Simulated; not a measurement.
# Photoemission of the MXene Cr3C2 with Cl ends

Wanted: the XPS lines and the band structure of the MXene Cr3C2 with Cl ends.

Method: DFT, PBE, plane-wave PAW, default files, scalar-relativistic.

## (1) Set-up

The cell holds 7 atoms: 2 Cl, 3 Cr and 2 C. Cell: a = 2.850 Å, b = 2.850 Å, c = 23.200 Å, α = 90.0°, β = 90.0°, γ = 120.0°. It derives from Cr3C2. How the cell was made: MXene sheet; termination: Cl; lattice typed at the start. Regions: L1, 1 atom (1 Cl); L2, 1 atom (1 Cr); L3, 1 atom (1 C); in, 2 atoms (1 Cr and 1 C); rest, 2 atoms (1 Cr and 1 Cl). Vacuum lies along c.

## (2) Relaxing the atoms

The cut or typed positions aren't at rest, and spectra shift with geometry, so the relaxation comes first.

input.yaml

```yaml
crystal:
  lattice:
    - [2.85, 0.0, 0.0]
    - [-1.425, 2.4681724008, 0.0]
    - [0.0, 0.0, 23.2]
  atoms:
    - { symbol: Cl, position: [0.666666667, 0.333333333, 0.676724138] }
    - { symbol: Cr, position: [0.333333333, 0.666666667, 0.603448276], spin: 3.0 }
    - { symbol: C, position: [0.0, 0.0, 0.551724138] }
    - { symbol: Cr, position: [0.666666667, 0.333333333, 0.5], spin: 3.0 }
    - { symbol: C, position: [0.333333333, 0.666666667, 0.448275862] }
    - { symbol: Cr, position: [0.0, 0.0, 0.396551724], spin: 3.0 }
    - { symbol: Cl, position: [0.666666667, 0.333333333, 0.323275862] }
magnetization:
  spin_polarized: true
kpoints:
  mp_grid: { grid: [12, 12, 1] }
scf:
  occupations: { method: fermi_dirac, width: 0.05 }
  n_extra_bands: 8
hamiltonian:
  xc: pbe
  pseudopotentials: { kind: paw }
output:
  forces: true
  write_potential: true
  volumetric_format: []
relax:
  f_tol: 0.03
  max_steps: 45
  cell: { fix: [c, alpha, beta] }
```

Launch:

```bash
dft run input.yaml --threads 4 --pin off --max-ram 12288MiB --backend cpu --events-out ev --progress --plain --runs-dir out
```

Numbers of over 12 decimals in the logs are rounded to 6 here.

The program printed:

```text
Warning: the band count 40 (scf.n_extra_bands) hosts the net moment |M| = 9.0000 μB (N_el = 64) but caps the reachable moment at 2·n_bands − N_el = 16.0000 μB, below the 44 bands that the automatic rule leaves for it — a moment growing past the seed, or the majority channel's smearing tail, pins there with fewer empty majority states than that count leaves; raise or omit scf.n_extra_bands unless the cap is intended
scf.n_extra_bands = 8 over 32 filled bands (N_el = 64.0): the run solves 40 bands
Engine: dft, aarch64-unknown-linux-gnu
Pseudopotentials: kind: paw
Pseudopotential: Cl, paw, valence charge 7, recommended cutoff 420 eV (normal), Cl.paw
Pseudopotential: Cr, paw, valence charge 14, recommended cutoff 420 eV (normal), Cr.paw
Pseudopotential: C, paw, valence charge 4, recommended cutoff 420 eV (normal), C.paw
Functional definition: PBE
  parameter kappa = 0.804
  parameter beta = 0.066725
  exchange = pbe_x(kappa = kappa, mu = beta*pi^2/3)
  correlation = pbe_c(beta = beta)
Crystal: 7 atoms, lattice volume = 163.196 Å³
Basis set: ecut = 420 eV, 3197 PW (Γ), exchange–correlation on 40×40×320 points (8 copies of the dense FFT grid, shifted against one another)
Bands: 40, of which v1, the nominal top of the filled ones, is band 32 counted from 1 (31 counted from 0)
Symmetry: 12 space group operations
Space group: P-3m1 (ITA 164), of the structure as read, at distance tolerance 5.5e-5 Å
Magnetic group: BNS 164.85 (UNI 1315), of the structure as read, at distance tolerance 5.5e-5 Å
k-points: 19 of 144
Non-local potential: Cl, projectors of the file, l = 0: 2, l = 1: 2, l = 2: 2
Non-local potential: Cr, projectors of the file, l = 0: 3, l = 1: 2, l = 2: 3, l = 3: 1
Non-local potential: C, projectors of the file, l = 0: 2, l = 1: 2, l = 2: 1
PAW form: soft (Blöchl's): semilocal exchange-correlation on the pseudo side does not see the compensation charge
PAW one-centre angular grid: Cl, 110 points (default); XC on 64 Gauss nodes
PAW one-centre angular grid: Cr, 590 points (default); XC on 64 Gauss nodes
PAW one-centre angular grid: C, 110 points (default); XC on 64 Gauss nodes
Initial density: superposition of atomic densities (neutral atoms: chi_scale 0, normalization atom)
Starting moments: Σ|m| = 9 μB on 3 of 7 sites
Initial wavefunctions: pseudopotential atomic-orbital guess
Functional: x = pbe(κ = 0.804, μ = 0.219515), c = pbe(β = 0.066725)
SCF iter   1: F=—  HF=-12805.397530 eV  |F-HF|=—  |Δ(HF+E_count)|=         —  Δρ=1.03e-1 (↑1.03e-1 ↓6.56e-2)  dr2=6.38e1  dr2_m=1.53e0  M=5.993 μB ∫|m|=6.286 μB  β_m=0.30  ethr=3.10e-3  ⟨swp⟩=9.2  Hψ=8055  notcnv=0
Mixer restart at iter 1: flushing history
preconditioner: auto → LDOS  [metal: Δε(μ)=0.023 eV  Ē_g=8.893 eV  σ=0.050 eV  W_gap=0.11  n_scr=16 (ndim 8)  ℏωp=18.4 eV  f_vac=0.514  D(μ)=6.78/eV (n_scr^D=62)]
spin=Collinear: LDOS preconditioning applied to the charge; magnetization (m = ρ↑ − ρ↓) channel mixes plain (no charge-response kernel on spin).
SCF iter   2: F=—  HF=-12797.543629 eV  |F-HF|=—  |Δ(HF+E_count)|=    7.85e0  Δρ=5.44e-2 (↑5.44e-2 ↓4.27e-2)  dr2=2.26e1  dr2_m=4.37e-1  M=6.124 μB ∫|m|=6.557 μB  β_m=0.49  ethr=3.10e-3  ⟨swp⟩=3.3  Hψ=3621  notcnv=0  defer=33
SCF iter   3: F=—  HF=-12794.163399 eV  |F-HF|=—  |Δ(HF+E_count)|=    3.38e0  Δρ=8.23e-3 (↑8.08e-3 ↓8.23e-3)  dr2=9.11e-2  dr2_m=4.60e-2  M=6.128 μB ∫|m|=6.730 μB  β_m=0.57  ethr=3.10e-3  ⟨swp⟩=3.5  Hψ=3912  notcnv=0  defer=43
SCF iter   4: F=—  HF=-12794.312992 eV  |F-HF|=—  |Δ(HF+E_count)|=         —  Δρ=1.74e-2 (↑1.74e-2 ↓1.02e-2)  dr2=1.29e-1  dr2_m=2.78e-1  M=5.590 μB ∫|m|=6.171 μB  β_m=0.57  ethr=1.42e-4  ⟨swp⟩=3.1  Hψ=3904  notcnv=0  defer=37
SCF iter   5: F=—  HF=-12794.297991 eV  |F-HF|=—  |Δ(HF+E_count)|=   1.50e-2  Δρ=7.39e-3 (↑7.39e-3 ↓5.96e-3)  dr2=1.02e-2  dr2_m=6.57e-2  M=5.560 μB ∫|m|=6.127 μB  β_m=0.79  ethr=1.42e-4  ⟨swp⟩=2.6  Hψ=2710  notcnv=0  defer=37
SCF iter   6: F=—  HF=-12794.302182 eV  |F-HF|=—  |Δ(HF+E_count)|=   4.19e-3  Δρ=4.36e-3 (↑4.36e-3 ↓2.48e-3)  dr2=1.14e-2  dr2_m=1.63e-2  M=5.488 μB ∫|m|=6.025 μB  β_m=0.80  ethr=1.60e-5  ⟨swp⟩=3.0  Hψ=3481  notcnv=0  defer=36
SCF iter   7: F=—  HF=-12794.299359 eV  |F-HF|=—  |Δ(HF+E_count)|=   2.82e-3  Δρ=1.05e-3 (↑1.05e-3 ↓9.00e-4)  dr2=4.81e-4  dr2_m=1.32e-3  M=5.403 μB ∫|m|=5.916 μB  β_m=0.76  ethr=1.60e-5  ⟨swp⟩=2.7  Hψ=2957  notcnv=0  defer=30
SCF iter   8: F=—  HF=-12794.299355 eV  |F-HF|=—  |Δ(HF+E_count)|=   3.98e-6  Δρ=3.96e-4 (↑3.96e-4 ↓3.81e-4)  dr2=2.45e-4  dr2_m=2.06e-4  M=5.383 μB ∫|m|=5.887 μB  β_m=0.88  ethr=7.52e-7  ⟨swp⟩=3.1  Hψ=3159  notcnv=0  defer=30
SCF iter   9: F=—  HF=-12794.299404 eV  |F-HF|=—  |Δ(HF+E_count)|=   4.90e-5  Δρ=2.85e-4 (↑2.85e-4 ↓1.28e-4)  dr2=1.05e-4  dr2_m=5.86e-5  M=5.361 μB ∫|m|=5.856 μB  β_m=0.86  ethr=3.82e-7  ⟨swp⟩=2.2  Hψ=2594  notcnv=0  defer=30
SCF iter  10: F=—  HF=-12794.299392 eV  |F-HF|=—  |Δ(HF+E_count)|=   1.23e-5  Δρ=7.26e-5 (↑7.26e-5 ↓5.52e-5)  dr2=1.16e-5  dr2_m=4.71e-6  M=5.363 μB ∫|m|=5.860 μB  β_m=0.83  ethr=1.64e-7  ⟨swp⟩=2.4  Hψ=2317  notcnv=0  defer=30
SCF iter  11: F=—  HF=-12794.299401 eV  |F-HF|=—  |Δ(HF+E_count)|=   9.11e-6  Δρ=3.48e-5 (↑3.48e-5 ↓2.16e-5)  dr2=1.03e-6  dr2_m=1.00e-6  M=5.367 μB ∫|m|=5.865 μB  β_m=0.77  ethr=1.82e-8  ⟨swp⟩=3.5  Hψ=3583  notcnv=0  defer=30
SCF iter  12: F=—  HF=-12794.299401 eV  |F-HF|=—  |Δ(HF+E_count)|=   2.35e-7  Δρ=2.03e-5 (↑2.03e-5 ↓9.54e-6)  dr2=2.63e-7  dr2_m=3.06e-7  M=5.367 μB ∫|m|=5.864 μB  β_m=0.88  ethr=1.61e-9  ⟨swp⟩=2.2  Hψ=2290  notcnv=0  defer=30
SCF iter  13: F=—  HF=-12794.299400 eV  |F-HF|=—  |Δ(HF+E_count)|=   4.45e-8  Δρ=3.53e-6 (↑3.53e-6 ↓2.53e-6)  dr2=2.34e-8  dr2_m=1.06e-8  M=5.367 μB ∫|m|=5.864 μB  β_m=0.81  ethr=4.11e-10  ⟨swp⟩=2.5  Hψ=2899  notcnv=0  defer=30
SCF iter  14: F=-12794.299400 eV  HF=-12794.299400 eV  |F-HF|=1.76e-9  |Δ(HF+E_count)|=   4.69e-9  Δρ=1.07e-6 (↑1.07e-6 ↓3.88e-7)  dr2=2.19e-9  dr2_m=5.56e-10  M=5.367 μB ∫|m|=5.864 μB  ethr=3.66e-11  ⟨swp⟩=6.9  Hψ=10820  notcnv=0
SCF 1 converged in 14 iterations: F = -12794.299400 eV  dr2 = 2.19e-9
  greatest PAW one-centre occupation: 1.000 electrons in one spin orbital (limit 2), on the Cr atom at site 3 (counted from 0), in its partial waves of l = 0
relax step   1: F+E_penalty+E_count = -12794.29940047 eV  Δ(F+E_penalty+E_count) = +0.000e0 eV  max|allowed force component| = 1.803e0 eV/Å  Δτ_max = 0.0000 Å  P = +7.730 GPa  Ω = 163.196 Å³  fix = [c, alpha, beta]  reactions: c -1.717 GPa  (14 SCF iters, dr2 threshold 1.00e-7 eV, accepted)
Crystal: 7 atoms, lattice volume = 179.482 Å³
[...]
relax step   7: F+E_penalty+E_count = -12796.15512477 eV  Δ(F+E_penalty+E_count) = -5.914e-2 eV  max|allowed force component| = 2.188e-2 eV/Å  Δτ_max = 0.0000 Å  P = +0.378 GPa  Ω = 193.398 Å³  fix = [c, alpha, beta]  reactions: c -0.067 GPa  stress off target by 6.00e-1 GPa on what of the cell is left free  SCF on the basis re-selected at this cell (its energy is not comparable with the rows above)  (12 SCF iters)
[...]
relax step   8: F+E_penalty+E_count = -12796.15740426 eV  Δ(F+E_penalty+E_count) = -2.279e-3 eV  max|allowed force component| = 1.644e-2 eV/Å  Δτ_max = 0.0096 Å  P = +0.003 GPa  Ω = 194.821 Å³  energy of the carried Pulay correction = -6.981e-4 eV  fix = [c, alpha, beta]  reactions: c -0.049 GPa  (9 SCF iters, dr2 threshold 7.00e-7 eV, accepted)
iter 1 solved again at ethr=2.24e-7 eV; its pass at ethr=3.10e-3 eV (dr2=1.43e-4 eV) is discarded
SCF iter   1: F=—  HF=-12796.157114 eV  |F-HF|=—  |Δ(HF+E_count)|=         —  Δρ=5.82e-5 (↑5.82e-5 ↓4.03e-5)  dr2=9.41e-7  dr2_m=2.15e-7  M=5.044 μB ∫|m|=5.760 μB  β_m=0.65  ethr=2.24e-7  ⟨swp⟩=4.2  Hψ=13028  notcnv=0
preconditioner: auto → LDOS  [metal: Δε(μ)=0.003 eV  Ē_g=7.242 eV  σ=0.050 eV  W_gap=0.02  n_scr=12 (ndim 8)  ℏωp=16.8 eV  f_vac=0.553  D(μ)=4.25/eV (n_scr^D=14)]
spin=Collinear: LDOS preconditioning applied to the charge; magnetization (m = ρ↑ − ρ↓) channel mixes plain (no charge-response kernel on spin).
SCF iter   2: F=—  HF=-12796.157845 eV  |F-HF|=—  |Δ(HF+E_count)|=   7.32e-4  Δρ=2.08e-5 (↑2.08e-5 ↓1.42e-5)  dr2=1.20e-7  dr2_m=2.95e-8  M=5.044 μB ∫|m|=5.760 μB  β_m=0.57  ethr=1.47e-9  ⟨swp⟩=3.2  Hψ=3389  notcnv=0
SCF iter   3: F=—  HF=-12796.158015 eV  |F-HF|=—  |Δ(HF+E_count)|=   1.70e-4  Δρ=8.51e-6 (↑8.51e-6 ↓5.94e-6)  dr2=4.71e-8  dr2_m=4.75e-9  M=5.044 μB ∫|m|=5.760 μB  β_m=0.57  ethr=1.88e-10  ⟨swp⟩=3.2  Hψ=3258  notcnv=0
SCF iter   4: F=—  HF=-12796.158080 eV  |F-HF|=—  |Δ(HF+E_count)|=   6.53e-5  Δρ=5.17e-7 (↑4.44e-7 ↓5.17e-7)  dr2=7.69e-10  dr2_m=1.79e-10  M=5.044 μB ∫|m|=5.760 μB  β_m=0.67  ethr=7.36e-11  ⟨swp⟩=3.1  Hψ=2580  notcnv=0
SCF iter   5: F=—  HF=-12796.158070 eV  |F-HF|=—  |Δ(HF+E_count)|=   1.01e-5  Δρ=2.72e-7 (↑2.72e-7 ↓2.64e-7)  dr2=3.57e-10  dr2_m=8.18e-11  M=5.044 μB ∫|m|=5.760 μB  β_m=0.64  ethr=1.20e-12  ⟨swp⟩=4.3  Hψ=4068  notcnv=0
SCF iter   6: F=—  HF=-12796.158070 eV  |F-HF|=—  |Δ(HF+E_count)|=   1.06e-7  Δρ=1.87e-7 (↑1.49e-7 ↓1.87e-7)  dr2=6.32e-11  dr2_m=3.76e-11  M=5.044 μB ∫|m|=5.760 μB  β_m=0.82  ethr=1.00e-12  ⟨swp⟩=2.4  Hψ=2326  notcnv=0
SCF iter   7: F=-12796.158070 eV  HF=-12796.158070 eV  |F-HF|=8.88e-9  |Δ(HF+E_count)|=   1.64e-8  Δρ=1.36e-7 (↑1.36e-7 ↓5.00e-8)  dr2=4.51e-11  dr2_m=9.87e-12  M=5.044 μB ∫|m|=5.760 μB  ethr=1.00e-12  ⟨swp⟩=6.1  Hψ=8057  notcnv=0
SCF 9 converged in 7 iterations: F = -12796.158070 eV  dr2 = 4.51e-11
relax step   9: F+E_penalty+E_count = -12796.15807050 eV  Δ(F+E_penalty+E_count) = -6.662e-4 eV  max|allowed force component| = 1.646e-2 eV/Å  Δτ_max = 0.0000 Å  P = +0.001 GPa  Ω = 194.821 Å³  fix = [c, alpha, beta]  reactions: c -0.053 GPa  stress off target by 2.81e-2 GPa on what of the cell is left free  SCF on the basis re-selected at this cell (its energy is not comparable with the rows above)  (7 SCF iters)
basis re-selected at this cell: Δ(F+E_penalty+E_count) = -6.662e-4 eV, ΔP = -0.002 GPa vs the last step (what re-selecting the basis moved, of the pressure what is left beyond the Pulay correction that the steps carried, after the strain that the cell walked since its last selection, with what the two solves' SCF thresholds leave and, on support functions, any second-order correction that the steps lacked; it is no m [...]
WARN: The output density's exchange-correlation potential varies sharply where the density is thin. Do not read a vacuum level from v_tot or v_xc, or from such a field of the output density. On a cell that repeats whose density bears no net charge and no dipole along the vacuum's axis use v_es (v_loc + v_h of the components); under efield.dipole_correction with no amplitude use v_es + v_field, which holds any externa [...]
an SCF from ferrimagnetic starting moments (0.00, 3.00, 0.00, -3.00, 0.00, 3.00, 0.00 Bohr magnetons, atom by atom) was not made, so that it is not known whether that order lies lower: the deck asks for what bars it, or types moments that do (magnetization.spin_polarized, in the input reference, names some of the keys), or the run goes by scf.lower_state_search: light, the default, which as a rule tries one only behi [...]
SCF converged after 7 iterations
Magnetization: 5.0444 μB (34.5222 up, 29.4778 down)
Absolute magnetization: 5.7649 μB (∫|ρ↑−ρ↓|, with the PAW one-centre terms)
Spin contamination: 0.1847 ħ² per cell (⟨S²⟩ above its minimum at these occupations)
Per-site moments (μB) at R_I (Å): [(0.048011, 1.019864), (1.825508, 0.823409), (-0.140443, 0.823409), (0.774816, 0.881970), (-0.140443, 0.823409), (1.825508, 0.823409), (0.048011, 1.019864)]
Free energy (F): -12796.158070 eV
Harris-Foulkes:  -12796.158070 eV  (|F-HF|=8.88e-9)
Internal energy: -12796.124869 eV  (E = F + TS)
E sigma→0 (E₀):  -12796.141470 eV
Entropy (-TS):   -0.033201 eV (-4.743 meV/atom)
Fermi energy:    2.487223 eV
--- Per-component energies (eV) ---
  E_band       = -1265.873128
  E_kinetic    = 1528.644698
  E_local      = -79517.845356  (includes V_loc(G=0)·N_el)
  E_nonlocal   = 349.752832
  E_hartree    = 38998.741760
  E_xc         = -729.864305
  E_vxc        = -898.472197  (∫ρ·V_xc dr)
  E_paw        = -5102.753265  (= ΣΔE_a)
  E_vpaw       = -725.437415  (= ΣTr[D̂ρ^β])
  E_aug_tail   = 0.001317  (compensation charges beyond the density's cutoff)
  E_ewald      = 31677.197451
  E_smearing   = -0.033201  (= −TS)
  E_closure    = 0.000000  (closes the sum)
  Σ components = -12796.158070   (vs F -12796.158070, Δ=0.00e0)
--- Forces (eV/Å), atoms counted from 1 ---
  atom   1  Cl    -0.00000000    -0.00000000    -0.01583348
  atom   2  Cr     0.00000000     0.00000000     0.01645800
  atom   3  C     -0.00000000    -0.00000000    -0.00586559
  atom   4  Cr     0.00000000     0.00000000     0.00000000
  atom   5  C      0.00000000     0.00000000     0.00586559
  atom   6  Cr     0.00000000    -0.00000000    -0.01645800
  atom   7  Cl     0.00000000     0.00000000     0.01583348
  max |Σ_I F_I| component: 9.25e-17 eV/Å
--- Stress (GPa, compression-positive) ---
        0.028078       0.000000       0.000000
        0.000000       0.028078      -0.000000
        0.000000      -0.000000      -0.053165
  P = ⅓ Tr σ = 0.0010 GPa (0.010 kbar)
--- Band table (eV; the first three rows and the last of 38) ---
  k-point 0 ↑: bands = [... 28 lower, 0.9381, 0.9381, 1.3680, 1.6150, 1.6150, 2.3529, 2.3529, 2.8454, ... 4 higher]
  k-point 1 ↑: bands = [... 28 lower, 0.6497, 0.9508, 1.5101, 1.6522, 1.7644, 2.2415, 2.3401, 2.8426, ... 4 higher]
  k-point 2 ↑: bands = [... 28 lower, 0.2687, 1.0661, 1.5701, 1.8183, 1.9430, 2.0746, 2.3578, 2.9347, ... 4 higher]
  k-point 18 ↓: bands = [... 28 lower, 2.6983, 2.7068, 2.7068, 3.7074, 3.9811, 3.9811, 4.2878, 4.6228, ... 4 higher]
--- Relaxed structure (7 steps of the walk, 7 accepted, 2 SCFs on fresh bases) ---
  F+E_penalty+E_count = -12796.15807050 eV   max|allowed force component| = 1.646e-2 eV/Å   (the final SCF, on the basis selected at the relaxed cell)
  cell:  # Å, volume = 194.8206 Å³
    - [3.113925, 0.0, 0]
    - [-1.556962, 2.696738, 0]
    - [0, 0, 23.2]
  atoms:
    - { symbol: Cl, position: [0.666667, 0.333333, 0.660428] }
    - { symbol: Cr, position: [0.333333, 0.666667, 0.587272] }
    - { symbol: C, position: [1.2084060123489913e-17, -2.9077269684870345e-17, 0.549883] }
    - { symbol: Cr, position: [0.666667, 0.333333, 0.5] }
    - { symbol: C, position: [0.333333, 0.666667, 0.450117] }
    - { symbol: Cr, position: [1.2084060123489907e-17, -2.907726968487036e-17, 0.412728] }
    - { symbol: Cl, position: [0.666667, 0.333333, 0.339572] }
```

It took 1.7 min on 4 threads of Arm Neoverse N1, shared host; peak memory 0.76 GiB.

The steps of the relaxation:

```
step  energy less that of the first step (eV)  largest force component (eV/Å)  pressure (GPa)  volume (Å³)
   1                                   0.0000                          1.8029            7.73       163.20
   2                                  -1.2174                          1.7351            2.39       179.48
   3                                  -1.7562                          0.7063           -0.64       193.50
   4                                  -1.7903                          0.2105           -0.46       194.74
   5                                  -1.7939                          0.1379            0.48       192.20
   6                                  -1.7966                          0.0161           -0.08       193.40
  7*                                  -1.8557                          0.0219            0.38       193.40
   8                                  -1.8580                          0.0164            0.00       194.82
  9*                                  -1.8587                          0.0165            0.00       194.82
```

Relaxation steps marked * repeat the geometry before them on a plane-wave basis chosen anew for their cell, so energy and pressure can jump there.

The run keeps the 12 symmetry operations that it works with, so distortions that break them were not tested.

```
cell as run  before  after  change
      a (Å)   2.850  3.114  +9.3 %
      b (Å)   2.850  3.114  +9.3 %
```

The atoms that moved most (Å, along periodic axes as changes of fractional coordinates times the final cell, across vacuum about the mean position):

```
atom     dx     dy      dz  length
 Cl7  0.000  0.000   0.378   0.378
 Cl1  0.000  0.000  -0.378   0.378
 Cr2  0.000  0.000  -0.375   0.375
 Cr6  0.000  0.000   0.375   0.375
  C5  0.000  0.000   0.043   0.043
  C3  0.000  0.000  -0.043   0.043
```

Numbers from this step:

| Item | Value |
| --- | --- |
| free energy | -12796.1581 eV |
| energy at zero smearing | -12796.1415 eV |
| smearing term TS | 0.03320 eV |
| Fermi energy | 2.487 eV |
| magnetization | 5.044 μB |
| absolute magnetization | 5.765 μB |
| site moments | 0.04801, 1.826, -0.1404, 0.7748, -0.1404, 1.826, 0.04801 μB |
| symmetry operations | 12 |
| pressure | 9.97e-4 GPa |
| work function, upper face | 5.347 eV |
| work function, lower face | 5.347 eV |

The relaxation ends with a largest force component of 0.016 eV/Å.

(Part 1 of 4 ends here.)

[Logs are printed without paths, hosts, clocks, repeated set-up lines and the standing remarks that a program may print on its own settings, such as how far it seeks lower states.]

[Hosts, paths, dates, database ids (printed as entryN), source tags and the programs' standing remarks are cut or masked in the printed files.]

[Maps of the electrostatic potential energy from the program leave out the sawtooth potential of an applied field or a dipole correction, so their vacuum need not be flat; work functions include it.]
